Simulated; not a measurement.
# 1T-VO2 monolayer in a perpendicular field, part 2 of 2

What dipole does a perpendicular field induce in the 1T-VO2 monolayer? A positive field points along +c.

Plane-wave DFT, PBE-D3(BJ), built-in PAW.

So far. Step 2 (Relaxation): The lattice constant a goes from 2.965 to 2.869 Å.

### Step 3. Atoms held, field 0

A sawtooth potential applies the field, turning back in the middle of the vacuum. With the dipole correction the typed value is the field outside the slab. The induced dipole is small, so the SCF threshold is tight.

The cell differs from the one that the last finished run ended in (c 35.582 → 20.005 Å).

Contents of input.yaml:

```yaml
crystal:
  lattice:
    - [2.8689718422, 0.0, 0.0]
    - [-1.4344859211, 2.484602498, 0.0]
    - [0.0, 0.0, 20.0054731966]
  atoms:
    - { symbol: O, position: [0.6666666667, 0.3333333333, 0.4498768868], spin: -0.01 }
    - { symbol: V, position: [0.0, 0.0, 0.5], spin: 0.78 }
    - { symbol: O, position: [0.3333333333, 0.6666666667, 0.5501231132], spin: -0.01 }
magnetization:
  spin_polarized: true
kpoints:
  mp_grid: { grid: [18, 18, 1] }
  band_path:
    path: [[0, 0, 0], [0.5, 0, 0], [0.33333333, 0.33333333, 0], [0, 0, 0]]
    npoints: 16
hamiltonian:
  xc: pbe
  dispersion: d3bj
scf:
  occupations: { method: fermi_dirac, width: 0.02585 }
  convergence: { dr2_threshold: 1.0e-10 }
efield:
  axis: 3
  dipole_correction: true
  ramp_position: 0.97
  ramp_width: 0.06
  amplitude: 0
output:
  dos: { projected: true, e_range: [-6, 5] }
  write_potential: true
  write_density: true
  volumetric_format: npy
  elf: true
```

Command:

```console
dft run input.yaml --threads 2 --pin off --max-ram 3072MiB --backend cpu --events-out ev --progress --plain --runs-dir out
```

Numbers of over 12 decimals in the logs are rounded to 6 here.

The log of the run:

```text
[...]
Crystal: 3 atoms, lattice volume = 142.604 Å³
Basis set: ecut = 420 eV, 2791 PW (Γ)
Bands: 17, of which v1, the nominal top of the filled ones, is band 13 counted from 1 (12 counted from 0)
Symmetry: 6 space group operations
k-points: 37 of 324 (time reversal used)
[...]
Starting moments: Σ|m| = 0.8 μB on 3 of 3 sites
[...]
SCF iter   1: F=—  HF=-4043.784239 eV  |F-HF|=—  |Δ(HF+E_count)|=         —  Δρ=3.34e-2 (↑3.15e-2 ↓3.34e-2)  dr2=5.81e0  dr2_m=5.61e-2  M=0.999 μB ∫|m|=1.003 μB  β_m=0.95  ethr=3.10e-3  p=0.000 e·Å  D=1.24e-13 V/Å  ΔV_dip=-0.00 eV  dr2_dipole=2.10e-9  V_vac-E_F(+/−)=5.56/5.56 eV  ⟨swp⟩=8.4  Hψ=8017  notcnv=0
[...]
efield: sawtooth ramp at fractional position 0.9700 (set: `efield.ramp_position`, or a place that a band, a saddle search or an elastic batch's reference lends), width 0.0600; the density the first Hamiltonian is built on has a dipole p = 0.000 e·Å; the dipole correction subtracts the counter field D = 1.24e-13 V/Å, which shifts the + side's vacuum level by -0.00 eV against the − side's; the planar-averaged density in the ramp window peaks in size at 3.6e-6 e/Å³
[...]
SCF iter   2: F=—  HF=-4046.900631 eV  |F-HF|=—  |Δ(HF+E_count)|=    3.12e0  Δρ=1.80e-2 (↑1.52e-2 ↓1.80e-2)  dr2=1.70e0  dr2_m=5.32e-3  M=1.000 μB ∫|m|=1.027 μB  β_m=0.44  ethr=3.10e-3  p=0.000 e·Å  D=3.97e-6 V/Å  ΔV_dip=-0.00 eV  dr2_dipole=4.49e-11  V_vac-E_F(+/−)=5.39/5.39 eV  ⟨swp⟩=3.6  Hψ=3507  notcnv=0  defer=5
density mixer auto → msr1: a metal under ldos (density of states about μ 1.46 of a free-electron gas's, 12 screened modes)
SCF iter   3: F=—  HF=-4049.220252 eV  |F-HF|=—  |Δ(HF+E_count)|=    2.32e0  Δρ=6.60e-3 (↑6.60e-3 ↓4.96e-3)  dr2=8.87e-2  dr2_m=8.33e-3  M=1.000 μB ∫|m|=1.081 μB  β_m=0.68  ethr=3.10e-3  p=0.000 e·Å  D=8.23e-6 V/Å  ΔV_dip=-0.00 eV  dr2_dipole=8.97e-10  V_vac-E_F(+/−)=5.82/5.82 eV  ⟨swp⟩=3.9  Hψ=3560  notcnv=0  defer=5
[...]
SCF iter  11: F=-4049.331677 eV  HF=-4049.331677 eV  |F-HF|=1.86e-11  |Δ(HF+E_count)|=  1.91e-11  Δρ=7.08e-8 (↑7.08e-8 ↓4.89e-8)  dr2=1.11e-11  dr2_m=1.01e-12  M=1.000 μB ∫|m|=1.088 μB  ethr=1.00e-12  p=-0.000 e·Å  D=-2.42e-7 V/Å  ΔV_dip=0.00 eV  dr2_dipole=2.46e-13  V_vac-E_F(+/−)=6.54/6.54 eV  ⟨swp⟩=4.1  Hψ=4849  notcnv=0
SCF 1 converged in 11 iterations: F = -4049.331677 eV  dr2 = 1.11e-11
[...]
NSCF: frozen V_eff on 49 k-points
efield: sawtooth ramp at fractional position 0.9700 (kept from the solve that this one continues, or follows in the run), width 0.0600; the density the first Hamiltonian is built on has a dipole p = -0.000 e·Å; the dipole correction subtracts the counter field D = -2.42e-7 V/Å, which shifts the + side's vacuum level by +0.00 eV against the − side's; the planar-averaged density in the ramp window peaks in size at 4.3e-6 e/Å³
SCF converged after 11 iterations
Magnetization: 1.0000 μB (13.0000 up, 12.0000 down)
Absolute magnetization: 1.0895 μB (∫|ρ↑−ρ↓|, with the PAW one-centre terms)
[...]
Per-site moments (μB) at R_I (Å): [(-0.010505, 0.798712), (0.780366, 0.798712), (-0.010505, 0.798712)]
Free energy (F): -4049.331677 eV
[...]
Internal energy: -4049.327457 eV  (E = F + TS)
E sigma→0 (E₀):  -4049.329567 eV
Entropy (-TS):   -0.004220 eV (-1.407 meV/atom)
Fermi energy:    -2.930960 eV
Dipole field:    D = 0.000001 V/Å  (p = 0.000000 e·Å, saw-weighted, corrected)
Work function:   Φ+ = 6.5373 eV   Φ− = 6.5374 eV
Levels:          The Fermi level and band energies are counted from a zero that moves with the ramp; work functions are not
[...]
--- Band table (eV; the first three rows and the last of 74) ---
  k-point 0 ↑: bands = [... 9 lower, -5.7765, -5.1661, -5.1661, -3.6120, -3.6120, -1.8313, 0.8894, 0.8894]
  k-point 1 ↑: bands = [... 9 lower, -5.7049, -5.3900, -5.2888, -3.5221, -3.4923, -1.8339, 0.7883, 0.8718]
  k-point 2 ↑: bands = [... 9 lower, -5.9657, -5.5641, -5.4826, -3.3630, -3.2282, -1.8459, 0.5386, 0.8267]
  k-point 36 ↓: bands = [... 9 lower, -6.7376, -6.7376, -6.3992, -1.9231, -1.3314, -1.3314, 0.9688, 0.9688]
```

The job ended after 18 s (2 threads of Arm Neoverse V2, shared host; peak memory 0.53 GiB; 35 s of CPU time).

This step gave:

| Item | Value |
| --- | --- |
| energy at zero smearing | -4049.3296 eV |
| site moments | -0.01050, 0.7804, -0.01050 μB |
| work function, upper face | 6.537 eV |
| dipole along the normal | 4.33e-7 e·Å |

Running mean over a fixed 2.5 Å (it still follows the layers) of the planar mean; the ramp of the sawtooth is left out. Table of electron's electrostatic potential energy less the Fermi level by z:

```tsv
z (Å)	electron's electrostatic potential energy less the Fermi level (eV)
3.0	6.54
3.5	6.54
4.0	6.54
4.5	6.54
5.0	6.54
5.5	6.54
6.0	6.53
6.5	6.51
7.0	6.34
7.5	5.15
8.0	2.27
8.5	-1.48
9.0	-5.35
9.5	-8.94
10.0	-10.7
10.5	-8.97
11.0	-5.39
11.5	-1.52
12.0	2.24
12.5	5.13
13.0	6.34
13.5	6.51
14.0	6.53
14.5	6.54
15.0	6.54
15.5	6.54
16.0	6.54
16.5	6.54
17.0	6.54
```

The density of states has structure finer than the step of the table below, so its rows give means over 0.25 eV, whole bins alone (the curve runs from -6 to 1.99 eV). Peaks (eV: height): total -4.350: 6.03, -4.130: 9.25, -2.250: 6.55, 0.370: 5.63, 0.730: 9.30, 1.090: 4.85, 1.390: 6.39; up -4.350: 5.14, -2.990: 2.92, -2.250: 4.49, -0.180: 4.12, 0.370: 5.63, 0.730: 6.63, 1.090: 2.69; down -5.390: 2.79, -4.130: 7.74, -3.880: 3.31, 0.750: 3.16, 1.390: 6.39, 1.610: 3.79, 1.770: 3.48.

Table of density of states by energy, zero at the Fermi level; means over each step; values in states/eV a cell:

```tsv
energy (eV)	total	up	down
-5.75	3.44	1.65	1.79
-5.50	3.92	1.88	2.05
-5.25	2.29	0.949	1.35
-5.00	2.30	1.10	1.20
-4.75	2.46	1.19	1.27
-4.50	2.01	1.28	0.731
-4.25	4.21	2.21	2.00
-4.00	3.53	1.39	2.14
-3.75	1.90	0.782	1.12
-3.50	2.34	1.25	1.09
-3.25	1.79	0.799	0.989
-3.00	2.65	1.37	1.28
-2.75	1.93	0.900	1.03
-2.50	1.98	0.966	1.02
-2.25	2.34	1.27	1.07
-2.00	0	0	0
-1.75	0	0	0
-1.50	0	0	0
-1.25	0	0	0
-1.00	0	0	0
-0.75	0.0240	0.0240	0
-0.50	0.359	0.359	0
-0.25	2.54	2.54	0
0.00	1.68	1.68	0
0.25	1.58	1.58	0
0.50	2.19	1.82	0.369
0.75	4.57	2.43	2.14
1.00	3.32	1.21	2.11
1.25	1.29	0	1.29
1.50	2.43	0	2.43
1.75	2.01	0	2.01
```

Projected DOS per atom over height of the atomic layer and energy from the Fermi level. Layers: O V O from below.

Ten even steps from '_' (0.00 states/eV) to '@' (3.13 states/eV), each cell a mean:
```
__==__
__**__
__**__
..@@..
__++__
__==__
__--__
______
______
______
______
::__::
::__::
--__--
::__::
::__::
==::==
--::--
::..::
::..::
==--==
------
```
Columns: height of the atomic layer (Å) from 9 to 11.0; rows upwards: energy from the Fermi level (eV) from -5.96 to 1.96.

Projected DOS per atom, spin up over height of the atomic layer and energy from the Fermi level. Layers: O V O from below.

Values in states/eV, 22 rows by 3 columns, each cell a mean:
```
0.00 0.00 0.00
0.00 0.00 0.00
0.11 0.48 0.11
0.27 1.66 0.27
0.15 1.75 0.15
0.17 1.37 0.17
0.13 1.19 0.13
0.00 0.07 0.00
0.00 0.00 0.00
0.00 0.00 0.00
0.00 0.00 0.00
0.34 0.01 0.34
0.44 0.04 0.44
0.57 0.09 0.57
0.42 0.12 0.42
0.39 0.15 0.39
0.51 0.26 0.51
0.71 0.44 0.71
0.46 0.24 0.46
0.40 0.27 0.40
0.56 0.47 0.56
0.54 0.50 0.54
```
Columns: height of the atomic layer (Å) from 9 to 11.0; rows upwards: energy from the Fermi level (eV) from -5.96 to 1.96.

Projected DOS per atom, spin down over height of the atomic layer and energy from the Fermi level. Layers: O V O from below.

Ten even steps from '_' (0.00 states/eV) to '@' (2.05 states/eV), each cell a mean:
```
__**__
__@@__
__**__
__##__
______
______
______
______
______
______
______
..__..
::__::
::__::
::__::
..__..
==..==
::..::
::..::
......
--::--
::::::
```
Columns: height of the atomic layer (Å) from 9 to 11.0; rows upwards: energy from the Fermi level (eV) from -5.96 to 1.96.

Deep bands are left out, so band numbers here count from the lowest band kept and differ from the log's. The electronic bands at the labelled points (eV, zero at the Fermi level; # counts the bands kept):

```tsv
point	up #6	up #7	up #8	up #9	down #6	down #7	down #8	down #9
Γ	-2.24	-0.68	-0.68	1.10	-2.26	0.43	0.43	2.18
halfway	-2.26	-0.21	0.28	0.96	-2.24	0.73	1.26	2.02
M	-2.99	-0.40	0.28	0.68	-2.96	0.61	1.36	1.77
halfway	-3.13	-0.21	0.44	0.69	-3.07	0.91	1.43	1.67
K	-3.50	-0.27	0.70	0.70	-3.47	1.01	1.60	1.60
halfway	-2.27	0.02	0.37	0.84	-2.25	1.07	1.19	1.93
Γ	-2.24	-0.68	-0.68	1.10	-2.26	0.43	0.43	2.18
```

Spin density in the ca plane at fractional y = 0.000, with atoms of V within 0.2 Å of it.

Ten even steps from '0' (0.0 e/Å³) to '9' (1.1 e/Å³), each cell a mean:
```
00000000000000000000013663000000000000000000
00000000000000000000000110000000000000000000
00000000000000000000000000000000000000000000
00000000000000000000000000000000000000000000
00000000000000000000000000000000000000000000
00000000000000000000000000000000000000000000
00000000000000000000002431000000000000000000
00000000000000000000015994100000000000000000
```
Columns run along c (16.0 Å, from fractional 0.08 to 0.87 of the cell), rows up along a (2.9 Å). Atoms in or near the plane, at fractional coordinates: V at (0.50, 0.00).

Valence density in the ca plane at fractional y = 0.000, with atoms of V within 0.2 Å of it. It is the smooth field of the valence electrons, not physical close to the nuclei.

Values in units of 1e0 e/Å³, 5 rows by 16 columns, each cell a mean:
```
0.0 0.0 0.0 0.0 0.0 0.0 0.0 0.3 6.2 1.5 0.0 0.0 0.0 0.0 0.0 0.0
0.0 0.0 0.0 0.0 0.0 0.0 0.0 0.3 0.6 0.4 0.1 0.0 0.0 0.0 0.0 0.0
0.0 0.0 0.0 0.0 0.0 0.0 0.0 0.4 0.4 0.5 0.1 0.0 0.0 0.0 0.0 0.0
0.0 0.0 0.0 0.0 0.0 0.0 0.0 0.3 1.3 0.5 0.1 0.0 0.0 0.0 0.0 0.0
0.0 0.0 0.0 0.0 0.0 0.0 0.0 0.3 9.1 2.2 0.0 0.0 0.0 0.0 0.0 0.0
```
Columns run along c (16.0 Å, from fractional 0.08 to 0.87 of the cell), rows up along a (2.9 Å). Atoms in or near the plane, at fractional coordinates: V at (0.50, 0.00).

ELF in the ca plane at fractional y = 0.000, with atoms of V within 0.2 Å of it. It is the smooth field of the valence electrons, not physical close to the nuclei.

Values, 5 rows by 16 columns, each cell a mean:
```
0.00 0.00 0.00 0.00 0.00 0.00 0.02 0.13 0.64 0.30 0.05 0.00 0.00 0.00 0.00 0.00
0.00 0.00 0.00 0.00 0.00 0.00 0.13 0.46 0.20 0.38 0.29 0.02 0.00 0.00 0.00 0.00
0.00 0.00 0.00 0.00 0.00 0.01 0.21 0.65 0.27 0.58 0.42 0.03 0.00 0.00 0.00 0.00
0.00 0.00 0.00 0.00 0.00 0.00 0.08 0.30 0.30 0.28 0.19 0.01 0.00 0.00 0.00 0.00
0.00 0.00 0.00 0.00 0.00 0.00 0.01 0.13 0.70 0.35 0.03 0.00 0.00 0.00 0.00 0.00
```
Columns run along c (16.0 Å, from fractional 0.08 to 0.87 of the cell), rows up along a (2.9 Å). Atoms in or near the plane, at fractional coordinates: V at (0.50, 0.00).

The work function of the upper face is 6.54 eV.

### Step 4. Single point, field 0.1 V/Å

input.yaml: that of step 3 with these lines changed.

```diff
@@ -27,5 +27,4 @@
   ramp_width: 0.06
-  amplitude: 0
+  amplitude: 0.1
 output:
-  dos: { projected: true, e_range: [-6, 5] }
   write_potential: true
@@ -33,2 +32 @@
   volumetric_format: npy
-  elf: true
```

The log of the run:

```text
[...]
Crystal: 3 atoms, lattice volume = 142.604 Å³
Basis set: ecut = 420 eV, 2791 PW (Γ)
Bands: 17, of which v1, the nominal top of the filled ones, is band 13 counted from 1 (12 counted from 0)
Symmetry: 6 space group operations
k-points: 37 of 324 (time reversal used)
[...]
Starting moments: Σ|m| = 0.8 μB on 3 of 3 sites
[...]
k-point 0 ↑: bands = [... 9 lower, -5.7768, -5.1663, -5.1663, -3.6122, -3.6122, -1.8315, 0.8892, 0.8892]
  k-point 1 ↑: bands = [... 9 lower, -5.7051, -5.3902, -5.2890, -3.5223, -3.4925, -1.8342, 0.7880, 0.8716]
  k-point 2 ↑: bands = [... 9 lower, -5.9659, -5.5644, -5.4828, -3.3633, -3.2284, -1.8461, 0.5383, 0.8265]
  k-point 36 ↓: bands = [... 9 lower, -6.7483, -6.7273, -6.3993, -1.9233, -1.3329, -1.3302, 0.9673, 0.9698]
[key lines of the parts left out:]
SCF converged after 11 iterations
Magnetization: 1.0000 μB (13.0000 up, 12.0000 down)
Free energy (F): -4049.332285 eV
Fermi energy:    -2.931162 eV
Dipole field:    D = 0.015433 V/Å  (p = 0.012162 e·Å, saw-weighted, corrected)
```

Elapsed: 17 s, on 2 threads; peak memory 0.52 GiB.

The dipole is 0.0122 e·Å.

### Step 5. Atoms held, field -0.1 V/Å

input.yaml: that of step 4 with these lines changed.

```diff
@@ -27,3 +27,3 @@
   ramp_width: 0.06
-  amplitude: 0.1
+  amplitude: -0.1
 output:
```

The log of the run:

```text
[...]
Crystal: 3 atoms, lattice volume = 142.604 Å³
Basis set: ecut = 420 eV, 2791 PW (Γ)
Bands: 17, of which v1, the nominal top of the filled ones, is band 13 counted from 1 (12 counted from 0)
Symmetry: 6 space group operations
k-points: 37 of 324 (time reversal used)
[...]
Starting moments: Σ|m| = 0.8 μB on 3 of 3 sites
[...]
k-point 0 ↑: bands = [... 9 lower, -5.7768, -5.1663, -5.1663, -3.6122, -3.6122, -1.8315, 0.8892, 0.8892]
  k-point 1 ↑: bands = [... 9 lower, -5.7051, -5.3902, -5.2890, -3.5223, -3.4925, -1.8342, 0.7880, 0.8716]
  k-point 2 ↑: bands = [... 9 lower, -5.9659, -5.5644, -5.4828, -3.3633, -3.2284, -1.8461, 0.5383, 0.8265]
  k-point 36 ↓: bands = [... 9 lower, -6.7483, -6.7273, -6.3993, -1.9233, -1.3329, -1.3302, 0.9673, 0.9698]
[key lines of the parts left out:]
SCF converged after 11 iterations
Magnetization: 1.0000 μB (13.0000 up, 12.0000 down)
Free energy (F): -4049.332285 eV
Fermi energy:    -2.931162 eV
Dipole field:    D = -0.015433 V/Å  (p = -0.012162 e·Å, saw-weighted, corrected)
```

The job ended after 16 s (2 threads; peak memory 0.52 GiB).

The dipole is -0.0122 e·Å.

### Step 6. Response, atoms held

This step: plane-wave DFT, PBE-D3(BJ), built-in PAW; response to a field along the normal, atoms held.

The dipoles give the slope, and the difference of two potentials shows where the field is screened.

Numbers from this step:

```yaml
equivalent_conductor_thickness_p_eps_0ae: 3.087 Å
distance_between_the_outer_atoms: 2.005 Å
```

Table of dipole of the cell by applied field:

```tsv
applied field (V/Å)	dipole of the cell (e·Å)
-0.1000	-0.0122
0.0000	4.3e-7
0.1000	0.0122
```

The total moment stays at 1 μB for applied field from -0.1 to 0.1 V/Å.

Local field over the applied field, running mean. From the potentials at -0.1 and 0.1 V/Å; running mean over 2.5 Å. Table of local field over applied field by z:

```tsv
z (Å)	local field over applied field
4.00	1.000
4.30	1.000
4.59	1.000
5.04	1.000
5.33	0.999
5.63	0.998
5.93	0.995
6.22	0.989
6.67	0.967
6.96	0.934
7.26	0.879
7.56	0.801
7.85	0.709
8.15	0.608
8.59	0.449
8.89	0.348
9.19	0.256
9.48	0.182
9.78	0.141
10.22	0.141
10.52	0.182
10.82	0.256
11.11	0.348
11.41	0.449
11.86	0.608
12.15	0.709
12.45	0.801
12.74	0.879
13.04	0.934
13.34	0.967
13.78	0.989
14.08	0.995
14.37	0.998
14.67	0.999
14.97	1.000
15.41	1.000
15.71	1.000
16.00	1.000
```

Electrons, planar mean, per unit field. Induced electron density against z:

```tsv
z (Å)	induced electron density (e/Å³ per V/Å)
4.00	1.0e-7
4.45	2.4e-7
4.89	9.5e-7
5.19	2.2e-6
5.63	7.6e-6
6.08	2.6e-5
6.52	8.7e-5
6.96	2.8e-4
7.26	5.7e-4
7.71	0.00156
8.15	0.00342
8.59	0.00358
9.04	0.00144
9.34	0.00146
9.78	-4.5e-5
10.22	4.5e-5
10.67	-0.00146
10.97	-0.00144
11.41	-0.00358
11.86	-0.00342
12.30	-0.00156
12.74	-5.7e-4
13.04	-2.8e-4
13.49	-8.7e-5
13.93	-2.6e-5
14.37	-7.6e-6
14.82	-2.2e-6
15.12	-9.5e-7
15.56	-2.4e-7
16.00	-1.0e-7
```

By hand: between -0.1 and 0.1 V/Å the dipole changes by 0.02432 e·Å, a slope of 0.1216 e·Å²/V. A perfect conductor of thickness t has p = ε₀AEt, so t = 180.95 × 0.1216 / 7.128 = 3.09 Å (e/ε₀ = 180.95 V·Å, A in Å²).

The induced dipole is that of a conductor 3.09 Å thick.

### Step 7. Results

```
gap without field                          : none
work function, upper face                  : 6.54 eV
equivalent conductor thickness, atoms held : 3.09 Å
```

The induced dipole equals that of a perfect conductor 3.09 Å thick, while the outer atoms lie 2.01 Å apart. There is no gap over 0.03 eV, with or without the field. For an open d or f shell that can be the fault of a semilocal functional without a Hubbard term. The magnetic order is the one reached from the typed start; other orders were not compared.

[Logs are printed without paths, hosts, clocks, repeated set-up lines and the standing remarks that a program may print on its own settings, such as how far it seeks lower states.]

[Hosts, paths, dates, database ids (printed as entryN), source tags and the programs' standing remarks are cut or masked in the printed files.]

[Maps of the electrostatic potential energy from the program leave out the sawtooth potential of an applied field or a dipole correction, so their vacuum need not be flat; planar profiles and work functions include it.]

[The density of states shown here was stored with 400 of the rows of the run's finer table, so its peaks can read low, often by over a quarter, or be missed, and its means over a window can be off by a tenth or more.]
